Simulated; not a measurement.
# How settings change the result for AlN/GaN superlattice along [0001] (64 atoms), part 3 of 3

Aim: see how far forces, energy, pressure and gap of AlN/GaN superlattice along [0001] (64 atoms) move when the settings change, and what each change costs. A setting counts as converged where the r.m.s. difference of forces stays under 1 % of the r.m.s. force.

Kohn-Sham DFT, PBE, PAW (set soft_2), plane waves.

The cell: 24 Al, 32 N and 8 Ga. The cell is under 6 Å thick along two periodic directions. The host structure and its lattice constant were typed by rule, without a check against the phase diagram.

So far. Step 9 (Support functions medium): Forces differ from the reference by 0.77 meV/Å r.m.s., 0.11 % of their size, well within a tolerance of 1 %; the energy by -3.3 meV/atom. It took 53 s and 13 cycles; the reference's time can't be set against it, since the two runs asked for unlike analyses. Step 10 (Γ point alone): Forces differ from the reference by 134 meV/Å r.m.s., 18 % of their size, far over a tolerance of 1 %; the energy by +315 meV/atom, the pressure by +1.3 GPa and the gap by -0.14 eV.

## 12. What the reference run shows

With the settings judged, the reference run is read for its physics.

Length of the force by element:

```
element  coordination  atoms  mean length of the force (eV/Å)  spread  least  most
     Al           all     24                            0.794   0.364  0.167  1.61
     Ga           all      8                             1.40    1.00  0.267  3.24
      N           all     32                             1.11   0.781  0.227  3.82
```

Löwdin charges by element (they lack the spilled electrons, 0.029 e an atom on average):

```
element  coordination  atoms  mean charge (e)  spread  least    most
     Al           all     24             1.09   0.006   1.08    1.10
     Ga           all      8            0.767  0.0049  0.761   0.775
      N           all     32           -0.950   0.105  -1.03  -0.744
```

Charge against the make-up of the first shell:

```
Al neighbours of N  atoms  mean charge (e)
                 0      4           -0.745
                 1      4           -0.806
                 3      4           -0.944
                 4     20            -1.02
```

By region:

```
region  atoms  mean length of the force (eV/Å)
   AlN     48                            0.992
   GaN     16                             1.13
```

States in the cell by windows of 1 eV, zero at the Fermi level; the larger projections on atomic orbitals stand beside the total:

```
from (eV)  to (eV)  total   AlN   N p   GaN  Al p  Al s  N s
      -10       -9    0.0   0.0   0.0   0.0   0.0   0.0  0.0
       -9       -8    0.7   0.3   0.4   0.3   0.1   0.0  0.0
       -8       -7   23.1  16.0  13.7   7.0   2.9   2.5  0.7
       -7       -6   27.5  22.4  17.3   5.0   3.3   3.5  1.4
       -6       -5   23.9  18.7  16.1   5.1   3.1   1.5  1.3
       -5       -4   31.3  24.8  23.5   6.2   4.0   1.2  0.6
       -4       -3   51.5  40.6  42.7  10.4   4.7   0.7  0.5
       -3       -2   30.6  18.7  27.0  11.5   1.4   0.1  0.1
       -2       -1    3.4   0.7   3.1   2.7   0.0   0.0  0.0
       -1        1    0.0   0.0   0.0   0.0   0.0   0.0  0.0
        1        2    0.2   0.1   0.0   0.1   0.0   0.1  0.1
        2        3    3.5   2.3   0.4   1.0   1.1   0.3  1.0
        3        4   25.3  18.0   2.9   4.4  11.0   1.4  4.5
        4        5   26.7  17.7   4.1   5.9   9.6   1.7  4.4
```

The curve was stored every 0.10 eV, coarse against its broadening of 0.08 eV, so these counts are rough.

Between -18 and -10 eV lie 144 more states.

The levels nearest the highest filled one (over half full), pooled over k-points and spins:

```
level less the highest filled one (eV)  occupation
                                -0.421           2
                                -0.323           2
                                -0.305           2
                                -0.273           2
                               -0.0536           2
                                     0           2
                                  2.71           0
                                  3.70           0
                                  3.84           0
                                  4.03           0
                                  4.05           0
                                  4.05           0
```

Planar average of the electrostatic potential energy along the normal, with the Fermi level as zero, after a running mean with a triangular window 4 Å wide at its base:

```
height (Å)  potential energy (eV)
       0.0                  -5.34
       0.6                  -5.64
       1.2                  -5.37
       1.6                  -5.38
       2.2                  -5.53
       2.8                  -5.70
       3.4                  -5.50
       4.0                  -5.38
       4.6                  -5.59
       5.0                  -5.76
       5.6                  -5.88
       6.2                  -5.60
       6.8                  -5.71
       7.4                  -5.83
       8.0                  -5.95
       8.4                  -5.71
       9.0                  -5.68
       9.6                  -5.88
      10.2                  -6.11
      10.8                  -5.94
      11.4                  -5.75
      11.8                  -5.84
      12.4                  -5.94
      13.0                  -6.07
      13.6                  -5.87
      14.2                  -6.07
      14.8                  -6.12
      15.2                  -6.04
      15.8                  -5.49
      16.4                  -5.27
      17.0                  -5.62
      17.6                  -5.92
      18.2                  -5.69
      18.6                  -5.16
      19.2                  -5.07
      19.8                  -5.26
```

Electrostatic potential energy in the ca plane at fractional y = 0.000, with atoms of Al and N and Ga within 0.2 Å of it. With pseudopotentials it is smooth inside the atoms' cores, unlike the true potential.

Ten even steps from '0' (-39 eV) to '9' (11 eV), each cell a mean:
```
86776689983027767767999600475555799994006867
97666899998679866678999876887556899998679976
99888999988999988899998889999888999988999998
99999999877899999999987789999999999987899999
99999999877899999999987789999999999987899999
99888999988999988899998889999888999998999998
97666899998679866679999866887556899998669976
86786699994017767768999500575555799995005867
76887689982005678867999400375555699994004768
86666799995138766668999732786555799997237866
98777999998889976789999988998768999999899987
99999999888899999999998889999999999988899999
99999999877899999999998789999999999877899999
99999999888899999999998889999999999988899999
98767899998899977789999988998767999999899987
86676799995248766668999832686555799996237866
76787689981006768867999500265555699993005768
```
Columns run along c (16.0 Å, from fractional 0.20 to 1.00 of the cell; values clipped at the 3rd and 97th percentile), rows up along a (6.4 Å). Atoms in or near the plane, at fractional coordinates: Al at (0.00, 0.00), Al at (0.25, 0.00), N at (0.40, 0.00), Al at (0.49, 0.99), N at (0.65, 0.00), Ga at (0.74, 0.99), N at (0.90, 0.00), Al at (0.00, 0.50), Al at (0.25, 0.50), N at (0.40, 0.49), Al at (0.49, 0.50), N at (0.65, 0.50), Ga at (0.74, 0.50), N at (0.90, 0.50).

Valence density in the ca plane at fractional y = 0.000, with atoms of Al and N and Ga within 0.2 Å of it. It is the smooth field of the valence electrons, not physical close to the nuclei.

Ten steps, logarithmic in the rise over the least value, from '0' (0 e/Å³) to '9' (34 e/Å³), each cell a mean:
```
21000000024542100000001345423785100013543100
10000000012321000000001233211342100012332100
00011100001110000110000111100111100011110000
00011110000000000111000000000011100011100000
00011110000000000111000000000011100011100000
00011100001110000110000111000111100001110000
10000000012321100000001233211342100012332100
21000000024443100000001344324885100013443200
21000000024553100000001355424996100013554210
20000000013442100000001244312563100013443100
00001100012221000110000122101121100011221000
00011100001100000111000010000011100011100000
00011110000000000111000000000011100011100000
00011100001100000111000010000011100011100000
10001000012221000110000122111121100011221000
21000000023442100000001244322563100013442100
21000000024553100000001355424996100024553200
```
Columns run along c (16.0 Å, from fractional 0.20 to 1.00 of the cell), rows up along a (6.4 Å). Atoms in or near the plane, at fractional coordinates: Al at (0.00, 0.00), Al at (0.25, 0.00), N at (0.40, 0.00), Al at (0.49, 0.99), N at (0.65, 0.00), Ga at (0.74, 0.99), N at (0.90, 0.00), Al at (0.00, 0.50), Al at (0.25, 0.50), N at (0.40, 0.49), Al at (0.49, 0.50), N at (0.65, 0.50), Ga at (0.74, 0.50), N at (0.90, 0.50).

Mean Löwdin charges: Al +1.09, Ga +0.77, N -0.95 e (they miss 0.54 % of the electrons, so they add up to more than the cell's charge). The charge on N changes by -0.070 e for each Al neighbour that takes the place of another kind, on average. The largest share in the top eV of filled states is N p (91 % of the projected weight), and in the lowest eV of empty states N s (45 % of the projected weight).

## 13. Local order

Bonds and neighbours are counted at the geometry of the runs.

Density 3.91 g/cm³, 10.98 Å³ an atom.

g(r), total and by pair (bins of 0.2 Å):

```
r (Å)  total   N-N  N-Al  N-Ga  Al-Al  Al-Ga  Ga-Ga
 1.70   0.04  0.00  0.00  0.35   0.00   0.00   0.00
 1.90   4.68  0.00  9.47  8.97   0.00   0.00   0.00
 2.10   0.00  0.00  0.00  0.00   0.00   0.00   0.00
 2.30   0.00  0.00  0.00  0.00   0.00   0.00   0.00
 2.50   0.00  0.00  0.00  0.00   0.00   0.00   0.00
 2.70   0.00  0.00  0.00  0.00   0.00   0.00   0.00
 2.90   0.00  0.00  0.00  0.00   0.00   0.00   0.00
 3.10   4.85  9.16  0.93  0.33  10.81   3.59  20.05
 3.30   0.92  1.47  0.00  0.53   2.24   0.00  10.90
 3.50   0.00  0.00  0.00  0.00   0.00   0.00   0.00
 3.70   2.85  0.00  5.71  5.69   0.00   0.00   0.00
 3.90   0.00  0.00  0.00  0.00   0.00   0.00   0.00
 4.10   0.00  0.00  0.00  0.00   0.00   0.00   0.00
 4.30   0.34  0.20  0.55  0.00   0.46   0.15   0.00
 4.50   2.32  2.45  2.13  2.56   2.51   1.60   5.18
 4.70   0.46  0.00  0.92  0.93   0.00   0.00   0.00
 4.90   1.45  0.49  2.42  2.41   0.64   0.24   0.00
 5.10   0.12  0.21  0.00  0.00   0.00   0.68   0.00
 5.30   0.01  0.00  0.00  0.00   0.03   0.05   0.00
 5.50   2.60  5.22  0.00  0.00   6.17   2.28  13.76
 5.70   0.48  0.00  0.92  1.00   0.00   0.04   0.00
 5.90   2.29  2.58  2.15  1.72   2.71   2.58   0.00
 6.10   0.28  0.42  0.03  0.35   0.00   1.31   0.00
 6.30   1.25  1.29  1.30  0.92   1.72   0.00   5.15
 6.50   0.59  0.00  1.09  1.47   0.00   0.00   0.00
 6.70   1.53  0.00  3.12  2.84   0.00   0.00   0.00
 6.90   0.10  0.00  0.13  0.39   0.00   0.00   0.00
 7.10   1.57  2.08  1.07  1.03   2.33   1.39   4.13
```

Bonds by pair of elements; cutoffs follow the first minimum of g(r), held within bounds set by covalent radii, and pairs that aren't listed don't count as bonded:

```
pair A-B  cutoff (Å)  bonds  mean length (Å)  spread (Å)  shortest (Å)  B about A  A about B
    N-Al        2.38     96             1.92        0.04          1.82          3          4
    N-Ga        2.38     32             1.94       0.047          1.79          1          4
```

How many atoms have how many bonded neighbours:

```
element  mean   4
     Al     4  24
     Ga     4   8
      N     4  32
```

Bond angles, per cent of each kind in bins of 5°:

```
angle (°)  N-Al-N  Al-N-Al  N-Ga-N  Ga-N-Ga  Al-N-Ga
  105–110    61.1     56.8    64.6     55.6     83.3
  110–115    38.9     43.2    35.4     44.4     16.7
```

Bond angles (no mean is given where the spread exceeds 20°):

```
  angle  count  mean (°)  spread (°)
 N-Al-N    144       109         1.8
Al-N-Al    132       110         1.8
 N-Ga-N     48       110         1.3
Ga-N-Ga     36       110         1.2
Al-N-Ga     24       109         1.4
```

Rings of the network by King's shortest-path rule, up to 12 atoms, one path for each pair of neighbours; H, halogens, alkali and alkaline-earth atoms are left out, and the last column divides by all other atoms, bonded or not:

```
ring size (atoms)  rings  per network atom
                6    126              1.97
```

By these cutoffs all Al atoms have 4, all Ga atoms have 4 and all N atoms have 4 bonded neighbours. The N-Al-N angle averages 109° with a spread of 1.8°. All rings counted have 6 atoms.

The surroundings of Ga47, one of the 8 Ga atoms, nearest first, numbered as they follow in the input and with coordinates relative to it.

```
atom      x      y      z  distance (Å)  bonds  Löwdin charge (e)     Fx     Fy  Fz (eV/Å)
Ga47   0.00   0.00   0.00          0.00      4               0.77   0.11   0.53       0.29
 N48  -0.01  -1.81   0.66          1.92      4              -0.81   0.10  -0.24       0.65
 N46   0.00   0.03  -1.93          1.93      4              -0.75  -0.38  -0.06      -0.20
 N32   1.61   0.94   0.65          1.97      4              -0.81  -0.33   0.09       0.74
 N64  -1.59   1.00   0.63          1.98      4              -0.81   0.11  -1.14       1.28
Ga45   0.01  -1.79  -2.58          3.14      4               0.76  -0.37  -0.46       1.09
Al33   0.00  -1.79   2.59          3.15      4               1.08  -0.05  -0.13      -0.09
Al17   1.56   0.96   2.58          3.16      4               1.09   0.46  -0.03      -0.04
```

The column of bonds counts only the pairs N-Al within 2.38 Å, N-Ga within 2.38 Å; other neighbours, such as metal atoms beside each other in a compound, aren't counted, and periodic images can show an atom twice.

## 14. Outcome

| Quantity | Value |
| --- | --- |
| free energy per atom | -867.5484 eV/atom |
| density | 3.907 g/cm³ |
| pressure | -0.176 GPa |
| r.m.s. force component | 0.7251 eV/Å |
| gap (highest filled to lowest empty level) | 2.713 eV |
| wall time of the 9 DFT runs | 7 min |

Tightening the reference moves its forces by 0.044 % with a cutoff of 600 eV and 0.0027 % with the preset high at the same cutoff, within the tolerance. No finished run tests a denser k-mesh on its own, so convergence there is open. Of the other numerical variants, support functions medium (0.11 %) stays within 1 % of the reference; cutoff 250 eV (18 %) and Γ point alone (18 %) lie over 1 %. Among the changes of functional, dispersion, potentials or spin set against this reference, functional PBEsol moves the forces most, by 36 meV/Å r.m.s. (5.0 %). At 64 atoms the run with support functions medium takes roughly 1.4 times the time of plane waves (whose run also made extra analyses, so the like-for-like ratio is larger), in 13 SCF cycles against 9. Differences between support functions and plane waves include what basis error the plane-wave run still has.

The highest filled and lowest empty levels differ by 2.71 eV on the run's k-points; the mesh holds the band edges only if they fold onto it, so the gap at this level can be narrower or closed, while semilocal functionals tend to narrow gaps against experiment. By these cutoffs all Al atoms have 4, all Ga atoms have 4 and all N atoms have 4 bonded neighbours.

What to keep in mind: The geometry was built by rule, was displaced at random and isn't relaxed at this level: its force components are 0.73 eV/Å r.m.s. The stress is far from hydrostatic: its diagonal is -4.9, -4.4, 8.8 GPa, compression counted positive.

Measured cost of this study's runs, whether or not they are used above (Al3GaN4, 64 atoms), all on 4 threads of Intel Xeon Platinum 8581C at 2.30GHz (Emerald Rapids), shared host:

| run | level | k-mesh | cutoff | runs | wall time |
| --- | --- | --- | --- | --- | --- |
| SCF and DOS | PBE | 3×3×1 | 420 eV | 2 | 26 to 36 s each |
| SCF and DOS | PBEsol | 3×3×1 | 420 eV | 1 | 25 s |
| SCF and DOS (altered settings) | PBE | 3×3×1 | 250 eV | 1 | 13 s |
| SCF and DOS | PBE | 3×3×1 | 600 eV | 1 | 41 s |
| SCF and DOS | PBE | 3×3×1 | 1020 eV | 1 | 3 min |
| SCF and DOS | r2SCAN | 3×3×1 | 500 eV | 1 | 41 s |
| SCF | PBE, medium-accuracy support functions | 3×3×1 | 420 eV | 1 | 53 s |
| SCF and DOS (altered settings) | PBE | 1×1×1 | 420 eV | 1 | 3.5 s |

[Logs are printed without paths, hosts, clocks, repeated set-up lines and the standing remarks that a program may print on its own settings, such as how far it seeks lower states.]

[Hosts, paths, dates, database ids (printed as entryN), source tags and the programs' standing remarks are cut or masked in the printed files.]
